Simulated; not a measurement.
# The perfect zigzag germanene nanoribbon (N = 2, H/H2 edges), part 3 of 4

Wanted: the relaxed geometry and the bands of the zigzag germanene nanoribbon (N = 2, H/H2 edges).

DFT PBE, plane waves, PAW; relaxation of a wire's period (the session's first sound run).

So far, band gap (eV): step 3 (bands of the perfect wire, PBE) 0.541; step 4 (levels at the same atoms, level LDA, cutoff 420 eV, LDA PBE) 0.302; step 5 (another level of theory, level PBEsol, cutoff 420 eV, PBEsol PBE) 0.513; step 6 (another level of theory, level r2SCAN, cutoff 500 eV, r2SCAN PBE) 1.12.

## 8. Another level of theory, level PBE, no spin, cutoff 420 eV

This step: DFT PBE, plane waves, PAW; bands of a perfect wire at the PBE geometry.

The same atoms without spin show what the magnetic order does to the bands. Against the first PBE run of this kind, the mesh along the wire has 15 points against 20.

input.yaml reads:

```yaml
crystal:
  lattice:
    - [14.154, 0.0, 0.0]
    - [0.0, 9.464, 0.0]
    - [0.0, 0.0, 4.0648445452]
  atoms:
    - { symbol: H, position: [0.255192565, 0.517850852, 0.0] }
    - { symbol: Ge, position: [0.3582725, 0.577258967, 0.0] }
    - { symbol: Ge, position: [0.68741617, 0.529411686, 0.0] }
    - { symbol: H, position: [0.783727137, 0.607187907, 0.0] }
    - { symbol: H, position: [0.71023044, 0.36864868, 0.0] }
    - { symbol: Ge, position: [0.440402177, 0.514213321, 0.5] }
    - { symbol: Ge, position: [0.600282538, 0.597812357, 0.5] }
kpoints:
  mp_grid: { grid: [1, 1, 15] }
  band_path: { path: ["Γ", Z], npoints: 50 }
scf:
  occupations: { method: fermi_dirac, width: 0.05 }
hamiltonian:
  xc: pbe
```

Started as:

```console
> dft run input.yaml --threads 8 --pin off --max-ram 16384MiB --backend cpu --events-out ev --progress --plain --runs-dir out
```

Numbers of over 12 decimals in the logs are rounded to 6 here.

The program printed:

```text
[...]
Crystal: 7 atoms, lattice volume = 544.500 Å³
Basis set: ecut = 420 eV, 10653 PW (Γ)
Bands: 37, of which v1, the nominal top of the filled ones, is band 30 counted from 1 (29 counted from 0)
Symmetry: 2 space group operations
[...]
k-points: 8 of 15
[...]
--- Band table (eV; the first three rows and the last of 8) ---
  k-point 0: bands = [... 26 lower, -4.0817, -3.9780, -3.1251, -2.4750, -0.8025, -0.6674, -0.1672, 1.4342, ... 3 higher]
  k-point 1: bands = [... 26 lower, -4.2086, -4.0288, -3.4194, -2.4380, -0.4926, -0.4142, -0.0457, 1.3443, ... 3 higher]
  k-point 2: bands = [... 26 lower, -4.3805, -4.1050, -3.9146, -2.3823, -0.3663, 0.2766, 0.5778, 1.1102, ... 3 higher]
  k-point 7: bands = [... 26 lower, -5.3374, -4.8108, -3.3661, -2.4084, -1.3580, 0.4392, 0.6478, 1.7882, ... 3 higher]
[key lines of the parts left out:]
SCF converged after 12 iterations
Free energy (F): -17224.607853 eV
Fermi energy:    -2.373411 eV
```

The job ended after 4 s (8 threads of Intel Xeon Platinum 8559C (Emerald Rapids), shared host; peak memory 1.5 GiB).

Bands cross the Fermi level, where there was a gap of 0.541 eV under PBE at the relaxed period.

## 9. With spin-orbit coupling

This step: DFT PBE, plane waves, fully relativistic PAW; bands of a perfect wire with spin-orbit coupling.

Spin-orbit coupling mixes the spins and splits bands that cross or touch without it, so it can open or close channels. Fully relativistic datasets take the place of the scalar ones. Against the first PBE run of this kind, the mesh along the wire has 13 points against 20.

Edit input.yaml of step 8 so:

```diff
@@ -12,5 +12,5 @@
     - { symbol: Ge, position: [0.440402177, 0.514213321, 0.5] }
-    - { symbol: Ge, position: [0.600282538, 0.597812357, 0.5] }
+    - { symbol: Ge, position: [0.600282538, 0.597812357, 0.5], spin: 0.16, spin_axis: [0.0, 0.0, 1.0] }
 kpoints:
-  mp_grid: { grid: [1, 1, 15] }
+  mp_grid: { grid: [1, 1, 13] }
   band_path: { path: ["Γ", Z], npoints: 50 }
@@ -20 +20,5 @@
   xc: pbe
+  pseudopotentials: { kind: paw_fr }
+magnetization:
+  noncollinear: true
+  spin_orbit: true
```

The program printed:

```text
[...]
Crystal: 7 atoms, lattice volume = 544.500 Å³
Basis set: ecut = 420 eV, 10653 PW (Γ)
Bands: 74, of which v1, the nominal top of the filled ones, is band 59 counted from 1 (58 counted from 0)
Symmetry: 2 space group operations
[...]
k-points: 7 of 13
Projection manifold: j_resolved (fully-relativistic pseudo-atomic orbitals)
[...]
Starting moments: Σ|m| = 0.16 μB on 1 of 7 sites
[...]
SCF iter   1: F=—  HF=-17226.023174 eV  |F-HF|=—  |Δ(HF+E_count)|=         —  Δρ=2.47e-2  dr2=3.29e0  dr2_m=4.95e-2  ethr=3.10e-3  |M|=5.67e-2 ∫|m|=6.07e-2 μB  |m|>n=2.6e-2 m-floor=2.6e-2 τ_xc=2.5e-17 mc-row=2.6e-2  β_m=0.30  ⟨swp⟩=6.7  Hψ=2377  notcnv=0  defer=36
[...]
SCF iter  20: F=-17225.105680 eV  HF=-17225.105680 eV  |F-HF|=6.55e-11  |Δ(HF+E_count)|=   1.64e-9  Δρ=1.80e-7  dr2=3.35e-11  dr2_m=4.27e-11  ethr=1.00e-12  |M|=9.96e-1 ∫|m|=1.19e0 μB  |m|>n=6.2e-3 m-floor=6.3e-3 τ_xc=1.1e-3 mc-row=6.3e-3 uncertified=64  ⟨swp⟩=3.3  Hψ=1143  notcnv=0
SCF 1 converged in 20 iterations: F = -17225.105680 eV  dr2 = 3.35e-11
[...]
SCF converged after 20 iterations
Magnetization: |M| = 0.9961 μB,  M = (-0.0000, +0.0000, +0.9961) μB
Absolute magnetization: 1.1986 μB (∫|m|, with the PAW one-centre terms)
  site 0: m = (+0.0000, +0.0000, +0.0051) μB, |m| = 0.0051 μB  (R = 0.64 Å)
  site 1: m = (+0.0000, +0.0000, +0.0259) μB, |m| = 0.0259 μB  (R = 0.64 Å)
  site 2: m = (-0.0000, +0.0000, +0.0040) μB, |m| = 0.0040 μB  (R = 0.64 Å)
  site 3: m = (+0.0000, -0.0000, -0.0009) μB, |m| = 0.0009 μB  (R = 0.64 Å)
  site 4: m = (+0.0000, +0.0000, +0.0391) μB, |m| = 0.0391 μB  (R = 0.64 Å)
  site 5: m = (-0.0000, -0.0000, -0.0138) μB, |m| = 0.0138 μB  (R = 0.99 Å)
  site 6: m = (+0.0000, +0.0000, +0.1596) μB, |m| = 0.1596 μB  (R = 0.99 Å)
Free energy (F): -17225.105680 eV
[...]
Internal energy: -17225.104670 eV  (E = F + TS)
E sigma→0 (E₀):  -17225.105175 eV
Entropy (-TS):   -0.001010 eV (-0.144 meV/atom)
Fermi energy:    -2.345363 eV
[...]
--- Band table (eV; the first three rows and the last of 7) ---
  k-point 0: bands = [... 55 lower, -3.9082, -3.1726, -3.0474, -2.7792, -2.0992, -0.8520, -0.7556, -0.7219, ... 11 higher]
  k-point 1: bands = [... 55 lower, -3.9797, -3.5437, -3.4165, -2.7395, -2.0438, -0.5542, -0.3759, -0.3050, ... 11 higher]
  k-point 2: bands = [... 55 lower, -4.0964, -4.0592, -3.8823, -2.6858, -1.9696, -0.4897, -0.1816, 0.4161, ... 11 higher]
  k-point 6: bands = [... 55 lower, -4.7384, -3.5262, -3.2053, -2.6946, -2.0314, -1.4740, -1.1219, 0.3967, ... 11 higher]
```

Run time: 36 s. Hardware: 8 threads; peak memory 4.7 GiB; 4.6 min of CPU time.

This step gave:

| Item | Value |
| --- | --- |
| energy at zero smearing | -17225.1052 eV |
| total moment | 0.9961 μB |
| absolute moment | 1.199 μB |
| band gap | 0.5414 eV |

The electronic bands at the labelled points (eV, zero at the Fermi level):

| point | band 56 | band 57 | band 58 | band 59 | band 60 | band 61 | band 62 | band 63 |
| --- | --- | --- | --- | --- | --- | --- | --- | --- |
| Γ | -1.56 | -0.83 | -0.70 | -0.43 | 0.25 | 1.49 | 1.59 | 1.62 |
| halfway | -1.93 | -1.72 | -1.46 | -0.30 | 0.43 | 1.65 | 1.96 | 2.92 |
| Z | -2.41 | -1.15 | -0.83 | -0.36 | 0.30 | 0.84 | 1.20 | 2.74 |

The gap is 0.541 eV, against 0.541 eV under PBE at the relaxed period, with an absolute moment of 1.20 μB a cell.

## 10. Strain along the wire, period over the relaxed period 0.97, k-mesh 1×1×16

This step: DFT PBE, plane waves, PAW; relaxation at a fixed period.

The period is set to 0.97 times the relaxed one and the atoms relax within it: strain changes bond lengths and angles, which shifts the bands against each other. Against the first PBE run of this kind, the mesh along the wire has 16 points against 20.

The cell differs from the one that the last finished run ended in (c 4.065 → 3.943 Å).

input.yaml reads:

```yaml
crystal:
  lattice:
    - [14.154, 0.0, 0.0]
    - [0.0, 9.464, 0.0]
    - [0.0, 0.0, 3.9428992089]
  atoms:
    - { symbol: H, position: [0.255192565, 0.517850852, 0.0] }
    - { symbol: Ge, position: [0.3582725, 0.577258967, 0.0] }
    - { symbol: Ge, position: [0.68741617, 0.529411686, 0.0] }
    - { symbol: H, position: [0.783727137, 0.607187907, 0.0] }
    - { symbol: H, position: [0.71023044, 0.36864868, 0.0] }
    - { symbol: Ge, position: [0.440402177, 0.514213321, 0.5] }
    - { symbol: Ge, position: [0.600282538, 0.597812357, 0.5], spin: 0.16 }
magnetization:
  spin_polarized: true
kpoints:
  mp_grid: { grid: [1, 1, 16] }
  band_path: { path: ["Γ", Z], npoints: 50 }
scf:
  occupations: { method: fermi_dirac, width: 0.05 }
hamiltonian:
  xc: pbe
relax:
  max_steps: 40
  f_tol: 0.02
output:
  stress: true
```

The program printed:

```text
Warning: output.stress: scf.convergence.dr2_threshold = 1e-7 eV (the SCF's general default) is looser than the 7e-10 eV advised for a printed stress (1e-10 eV for each atom of the cell: 7). What an SCF threshold leaves in a stress goes as its square root, and in the free energy as the threshold itself, and one threshold admits the most on a small cell: [figures from the program's tests cut] Every solve of this run an [...]
[...]
Crystal: 7 atoms, lattice volume = 528.165 Å³
Basis set: ecut = 420 eV, 10385 PW (Γ), exchange–correlation on 192×128×54 points (8 copies of the dense FFT grid, shifted against one another)
Bands: 37, of which v1, the nominal top of the filled ones, is band 30 counted from 1 (29 counted from 0)
Symmetry: 2 space group operations
[...]
k-points: 9 of 16
[...]
Starting moments: Σ|m| = 0.16 μB on 1 of 7 sites
[...]
SCF iter   1: F=—  HF=-17225.588908 eV  |F-HF|=—  |Δ(HF+E_count)|=         —  Δρ=1.31e-2 (↑1.28e-2 ↓1.31e-2)  dr2=3.34e0  dr2_m=4.96e-2  M=0.054 μB ∫|m|=0.058 μB  β_m=0.30  ethr=3.10e-3  ⟨swp⟩=7.2  Hψ=2929  notcnv=0
[...]
SCF iter  16: F=-17224.654315 eV  HF=-17224.654315 eV  |F-HF|=4.59e-9  |Δ(HF+E_count)|=   1.24e-7  Δρ=1.10e-6 (↑1.01e-6 ↓1.10e-6)  dr2=5.79e-9  dr2_m=4.53e-9  M=0.997 μB ∫|m|=1.189 μB  ethr=1.02e-10  ⟨swp⟩=3.0  Hψ=1440  notcnv=0
SCF 1 converged in 16 iterations: F = -17224.654315 eV  dr2 = 5.79e-9
[...]
relax step   1: F+E_penalty+E_count = -17224.65431515 eV  Δ(F+E_penalty+E_count) = +0.000e0 eV  max|allowed force component| = 3.133e-1 eV/Å  Δτ_max = 0.0000 Å  (16 SCF iters, dr2 threshold 1.00e-5 eV, accepted)
[...]
SCF iter   8: F=-17224.664647 eV  HF=-17224.664647 eV  |F-HF|=3.03e-8  |Δ(HF+E_count)|=   3.86e-7  Δρ=1.70e-6 (↑1.70e-6 ↓1.41e-6)  dr2=1.70e-8  dr2_m=9.25e-9  M=0.997 μB ∫|m|=1.190 μB  ethr=2.15e-10  ⟨swp⟩=1.0  Hψ=1941  notcnv=0
SCF 2 converged in 8 iterations: F = -17224.664647 eV  dr2 = 1.70e-8
relax step   2: F+E_penalty+E_count = -17224.66464738 eV  Δ(F+E_penalty+E_count) = -1.033e-2 eV  max|allowed force component| = 5.609e-2 eV/Å  Δτ_max = 0.0539 Å  (8 SCF iters, dr2 threshold 6.13e-6 eV, accepted)
SCF iter   1: F=—  HF=-17224.665913 eV  |F-HF|=—  |Δ(HF+E_count)|=         —  Δρ=3.20e-4 (↑3.07e-4 ↓3.20e-4)  dr2=1.19e-3  dr2_m=4.82e-5  M=0.996 μB ∫|m|=1.188 μB  β_m=0.30  ethr=2.26e-5  ⟨swp⟩=3.0  Hψ=1288  notcnv=0  defer=28
[...]
SCF iter   9: F=-17224.665817 eV  HF=-17224.665817 eV  |F-HF|=1.67e-10  |Δ(HF+E_count)|=   2.33e-9  Δρ=1.50e-7 (↑1.50e-7 ↓1.18e-7)  dr2=8.12e-11  dr2_m=7.34e-11  M=0.996 μB ∫|m|=1.189 μB  ethr=2.68e-12  ⟨swp⟩=1.0  Hψ=1807  notcnv=0
SCF 3 converged in 9 iterations: F = -17224.665817 eV  dr2 = 8.12e-11
relax step   3: F+E_penalty+E_count = -17224.66581678 eV  Δ(F+E_penalty+E_count) = -1.169e-3 eV  max|allowed force component| = 2.074e-2 eV/Å  Δτ_max = 0.0151 Å  (9 SCF iters, accepted)
SCF iter   1: F=—  HF=-17224.665817 eV  |F-HF|=—  |Δ(HF+E_count)|=         —  Δρ=6.24e-5 (↑4.44e-5 ↓6.24e-5)  dr2=2.39e-5  dr2_m=6.35e-6  M=0.996 μB ∫|m|=1.189 μB  β_m=0.30  ethr=5.51e-7  ⟨swp⟩=2.0  Hψ=1230  notcnv=0  defer=28
[...]
SCF iter   7: F=-17224.665892 eV  HF=-17224.665892 eV  |F-HF|=3.31e-10  |Δ(HF+E_count)|=   4.92e-9  Δρ=1.98e-7 (↑1.98e-7 ↓1.62e-7)  dr2=2.38e-10  dr2_m=1.23e-10  M=0.996 μB ∫|m|=1.189 μB  ethr=3.59e-12  ⟨swp⟩=1.0  Hψ=1998  notcnv=0
SCF 4 converged in 7 iterations: F = -17224.665892 eV  dr2 = 2.38e-10
relax step   4: F+E_penalty+E_count = -17224.66589206 eV  Δ(F+E_penalty+E_count) = -7.528e-5 eV  max|allowed force component| = 6.102e-3 eV/Å  Δτ_max = 0.0029 Å  (7 SCF iters, accepted)
[...]
the band table was solved once a step of the walk had ended and its energy, with any forces and stress, was formed, with the checks that follow a solve (3681 applications of the Hamiltonian). They found nothing against the state; the energy, forces and stress were not computed again (output.eigenvalues in the input reference)
[...]
SCF converged after 7 iterations
Magnetization: 0.9965 μB (29.9982 up, 29.0018 down)
Absolute magnetization: 1.1951 μB (∫|ρ↑−ρ↓|, with the PAW one-centre terms)
[...]
Per-site moments (μB) at R_I (Å): [(0.00560366, 0.644048), (0.025463, 0.644048), (0.00392671, 0.638584), (-0.000772214, 0.638584), (0.040351, 0.641164), (-0.013785, 0.984755), (0.160742, 0.988530)]
Free energy (F): -17224.665892 eV
[...]
Internal energy: -17224.664684 eV  (E = F + TS)
E sigma→0 (E₀):  -17224.665288 eV
Entropy (-TS):   -0.001208 eV (-0.173 meV/atom)
Fermi energy:    -2.300457 eV
[...]
--- Forces (eV/Å), atoms counted from 1 ---
  atom   1  H     -0.00309692    -0.00205917     0.00000000
  atom   2  Ge     0.00021531     0.00434110    -0.00000000
  atom   3  Ge     0.00155564     0.00107302    -0.00000000
  atom   4  H      0.00289342    -0.00239542    -0.00000000
  atom   5  H     -0.00323528     0.00064408     0.00000000
  atom   6  Ge    -0.00213405    -0.00610200     0.00000000
  atom   7  Ge     0.00380213     0.00449813    -0.00000000
  max |Σ_I F_I| component: 2.57e-7 eV/Å
--- Stress (GPa, compression-positive) ---
        0.005201       0.001617      -0.000000
        0.001617       0.013596      -0.000000
       -0.000000      -0.000000       0.793903
  P = ⅓ Tr σ = 0.2709 GPa (2.709 kbar)
--- Band table (eV; the first three rows and the last of 18) ---
  k-point 0 ↑: bands = [... 26 lower, -4.1609, -3.6675, -2.8382, -2.7706, -0.5358, -0.3598, -0.0172, 1.4495, ... 3 higher]
  k-point 1 ↑: bands = [... 26 lower, -4.1943, -3.8650, -3.1385, -2.7397, -0.4602, -0.0552, 0.2474, 1.3910, ... 3 higher]
  k-point 2 ↑: bands = [... 26 lower, -4.3491, -4.0976, -3.7138, -2.6912, -0.4203, 0.4959, 0.9541, 1.2100, ... 3 higher]
  k-point 8 ↓: bands = [... 26 lower, -5.2820, -4.7627, -3.1006, -1.9614, -1.0660, 0.5412, 0.7296, 1.9954, ... 3 higher]
--- Relaxed structure (4 steps of the walk, 4 accepted, 0 SCFs on fresh bases) ---
  F+E_penalty+E_count = -17224.66589206 eV   max|allowed force component| = 6.102e-3 eV/Å
  atoms:
    - { symbol: H, position: [0.252556, 0.518195, 1.05071120015977e-18] }
    - { symbol: Ge, position: [0.355483, 0.577538, 1.1119045635617178e-18] }
    - { symbol: Ge, position: [0.689429, 0.528605, -8.020875959257008e-19] }
    - { symbol: H, position: [0.785371, 0.607144, -6.551343513393737e-19] }
    - { symbol: H, position: [0.712104, 0.367907, -7.465932289815648e-19] }
    - { symbol: Ge, position: [0.440563, 0.513932, 0.500000] }
    - { symbol: Ge, position: [0.600019, 0.599063, 0.500000] }
```

Elapsed: 15 s, on 8 threads; peak memory 1.9 GiB; 1.9 min of CPU time.

Relaxation path:

| step | energy less that of the first step (eV) | largest force component (eV/Å) |
| --- | --- | --- |
| 1 | 0.0000 | 0.3133 |
| 2 | -0.0103 | 0.0561 |
| 3 | -0.0115 | 0.0207 |
| 4 | -0.0116 | 0.0061 |

The run keeps the 2 symmetry operations that it works with, so distortions that break them were not tested.

The atoms that moved most (Å):

| atom | dx | dy | dz | length |
| --- | --- | --- | --- | --- |
| Ge2 | -0.039 | 0.003 | 0.000 | 0.040 |
| H1 | -0.037 | 0.003 | 0.000 | 0.037 |
| Ge3 | 0.028 | -0.008 | 0.000 | 0.029 |
| H5 | 0.027 | -0.007 | 0.000 | 0.027 |
| H4 | 0.023 | 0.000 | 0.000 | 0.023 |
| Ge7 | -0.004 | 0.012 | 0.000 | 0.012 |

The relaxed structure:

```xyz
7
Lattice="14.1540 0.0000 0.0000 0.0000 9.4640 0.0000 0.0000 0.0000 3.9429" Properties=species:S:1:pos:R:3
H     3.5747    4.9042    0.0000
Ge    5.0315    5.4658    0.0000
Ge    9.7582    5.0027    0.0000
H    11.1161    5.7460    0.0000
H    10.0791    3.4819    0.0000
Ge    6.2357    4.8639    1.9714
Ge    8.4927    5.6695    1.9714
```

This step gave:

```
energy at zero smearing : -17224.6653 eV
total moment            : 0.9965 μB
absolute moment         : 1.195 μB
band gap                : 0.508 eV
```

Electronic bands along the path, in eV, zero at the Fermi level:

```
  point  up 28  up 29  up 30  up 31  down 28  down 29  down 30  down 31
      Γ  -1.37  -0.54  -0.47   1.76    -1.25    -0.41     0.23     1.98
halfway  -2.07  -1.74  -0.31   1.70    -1.97    -1.48     0.43     2.01
      Z  -2.57  -1.13  -0.31   0.88    -2.46    -0.80     0.34     1.23
```

The gap is 0.508 eV, against 0.541 eV under PBE at the relaxed period, with an absolute moment of 1.20 μB a cell.

## 11. At a strained period, period over the relaxed period 1.06, k-mesh 1×1×14

The period is set to 1.06 times the relaxed one and the atoms relax within it: strain changes bond lengths and angles, which shifts the bands against each other. Against the first PBE run of this kind, the mesh along the wire has 14 points against 20.

The cell differs from the one that the last finished run ended in (c 3.943 → 4.309 Å).

Edit input.yaml of step 10 so:

```diff
@@ -4,3 +4,3 @@
     - [0.0, 9.464, 0.0]
-    - [0.0, 0.0, 3.9428992089]
+    - [0.0, 0.0, 4.3087352179]
   atoms:
@@ -16,3 +16,3 @@
 kpoints:
-  mp_grid: { grid: [1, 1, 16] }
+  mp_grid: { grid: [1, 1, 14] }
   band_path: { path: ["Γ", Z], npoints: 50 }
```

The program printed:

```text
[...]
Crystal: 7 atoms, lattice volume = 577.170 Å³
Basis set: ecut = 420 eV, 11287 PW (Γ), exchange–correlation on 192×128×60 points (8 copies of the dense FFT grid, shifted against one another)
Bands: 37, of which v1, the nominal top of the filled ones, is band 30 counted from 1 (29 counted from 0)
[...]
- { symbol: Ge, position: [0.363800, 0.576976, -2.0159480828143847e-18] }
    - { symbol: Ge, position: [0.683514, 0.530888, 1.4233135372773726e-18] }
    - { symbol: H, position: [0.780452, 0.607434, 1.1946305615541363e-18] }
    - { symbol: H, position: [0.706649, 0.370034, 1.3061052424144388e-18] }
    - { symbol: Ge, position: [0.440231, 0.513507, 0.5] }
    - { symbol: Ge, position: [0.600571, 0.595885, 0.5] }
[key lines of the parts left out:]
SCF converged after 8 iterations
Magnetization: 0.9953 μB (29.9976 up, 29.0024 down)
Free energy (F): -17224.577780 eV
Fermi energy:    -2.461127 eV
P = ⅓ Tr σ = -0.3924 GPa (-3.924 kbar)
```

Run time: 16 s. Hardware: 8 threads; peak memory 2 GiB.

The steps of the relaxation:

```
step  energy less that of the first step (eV)  largest force component (eV/Å)
   1                                   0.0000                          0.4403
   2                                  -0.0107                          0.2666
   3                                  -0.0288                          0.0338
   4                                  -0.0290                          0.0143
```

Forces are held to the 2 operations that the run works with; a distortion that breaks them can't arise in this run.

The atoms that moved most (Å):

```csv
atom,dx,dy,dz,length
Ge2,0.078,-0.003,0.000,0.078
H1,0.072,-0.002,0.000,0.072
Ge3,-0.055,0.014,0.000,0.057
H5,-0.051,0.013,0.000,0.052
H4,-0.046,0.002,0.000,0.046
Ge7,0.004,-0.018,0.000,0.019
Ge6,-0.002,-0.007,0.000,0.007
```

Final coordinates:

```xyz
7
Lattice="14.1540 0.0000 0.0000 0.0000 9.4640 0.0000 0.0000 0.0000 4.3087" Properties=species:S:1:pos:R:3
H     3.6844    4.8991    0.0000
Ge    5.1492    5.4605    0.0000
Ge    9.6745    5.0243    0.0000
H    11.0465    5.7488    0.0000
H    10.0019    3.5020    0.0000
Ge    6.2310    4.8598    2.1544
Ge    8.5005    5.6395    2.1544
```

This step gave:

```
energy at zero smearing : -17224.5770 eV
total moment            : 0.9953 μB
absolute moment         : 1.193 μB
band gap                : 0.467 eV
```

The gap is 0.467 eV, against 0.541 eV under PBE at the relaxed period, with an absolute moment of 1.19 μB a cell.

(Continued in part 4 of 4.)

[Logs are printed without paths, hosts, clocks, repeated set-up lines and the standing remarks that a program may print on its own settings, such as how far it seeks lower states.]

[Hosts, paths, dates, database ids (printed as entryN), source tags and the programs' standing remarks are cut or masked in the printed files.]
